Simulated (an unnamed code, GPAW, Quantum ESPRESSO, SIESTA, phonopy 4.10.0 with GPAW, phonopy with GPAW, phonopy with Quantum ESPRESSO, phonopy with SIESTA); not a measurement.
## LiY: vibrational entropy S against temperature, fitted and tested on a withheld row

System: LiY, 1 Li and 1 Y in the cell, space group Pm-3m. Cell as run: a = 3.728, b = 3.728, c = 3.728 Å, angles 90.0, 90.0, 90.0°, 2 atoms.

Method: DFT PBE, scalar-relativistic, plane waves, GPAW PAW setups (phonopy 4.10.0 with GPAW 26.7.0). Settings shared by all rows: cutoff 650 eV, smearing width 0.1 eV, 5×5×5 k-mesh, own relaxed cell on, 2×2×2 supercell, displacement 0.02 Å, n displaced cells 2. These are harmonic frequencies at zero temperature: anharmonic shifts and linewidths and thermal expansion are left out. The q mesh stands for a supercell only 7.4 Å across, so branches between the solved wavevectors are rough.

Harmonic thermodynamic functions per atom, summed by phonopy over a mesh off the zone centre; melting is ignored.

Computed values, one withheld:

```tsv
temperature (K)	vibrational entropy S (J/mol-atom/K)
0	0.00
50	4.97
100	12.77
200	25.17
300	34.08
400	40.80
500	?
600	50.58
700	54.35
800	57.63
900	60.54
1000	63.14
```

Choose a law, fit it, and give the withheld vibrational entropy S (temperature = 500 K).

**Law.** At high temperature the harmonic entropy is S = 3R [ln(T/θ₀) + 1] + b/T², with kθ₀ the geometric mean of ħω, so S − 3R ln T is a straight line in 1/T² (3R = 24.943 J/(mol K), T in K). Only rows from 300 K up are used. In symbols, S − 3R ln T = c0 + c1 (10⁴/T²), with vibrational entropy S in J/mol-atom/K.

**Fit.** Least squares on 7 rows: the means are 0.0371096 for 10⁴/T² and -108.897 for S − 3R ln T; the sums about the means are Sxx = 0.00829651 and Sxy = 0.0795813. So c1 = Sxy/Sxx = 9.5921 and c0 = -108.897 − c1 × 0.0371096 = -109.253.

```tsv
temperature (K)	10⁴/T²	S − 3R ln T	computed	fit	computed − fit
300	0.11111	-108.1917	34.08	34.085	-0.005
400	0.0625	-108.6475	40.80	40.794	0.006
600	0.027778	-108.9812	50.58	50.575	0.005
700	0.020408	-109.0562	54.35	54.349	0.001
800	0.015625	-109.1069	57.63	57.634	-0.004
900	0.012346	-109.1349	60.54	60.540	0.000
1000	0.01	-109.1629	63.14	63.146	-0.006
```

The intercept is 3R (1 − ln θ₀), so θ₀ = exp(1 − c0/3R) = 217 K, or 151 cm⁻¹.

**Prediction.** At temperature = 500 K, 10⁴/T² = 0.04, the fit gives S − 3R ln T = -108.8693, so the law predicts 46.144 J/mol-atom/K. The computed value is 46.15 J/mol-atom/K, within one unit of its last digit of the prediction. The row lies between fitted rows, so this is an interpolation.

Measured cost: 17 min on 4 MPI ranks of Intel Xeon at 2.50GHz (Skylake/Cascade Lake), shared host (GPAW, forces on displaced supercells, PBE, LiY, 2 atoms in the unit cell, k-mesh 5×5×5, supercell 2×2×2).

[Host names and launcher messages were left out of these logs when they were recorded.]

[Logs are printed without paths, hosts, clocks, repeated set-up lines and the standing remarks that a program may print on its own settings, such as how far it seeks lower states.]

[Hosts, paths, dates, database ids (printed as entryN), source tags and the programs' standing remarks are cut or masked in the printed files.]

[This study's Quantum ESPRESSO runs used version 7.5.]
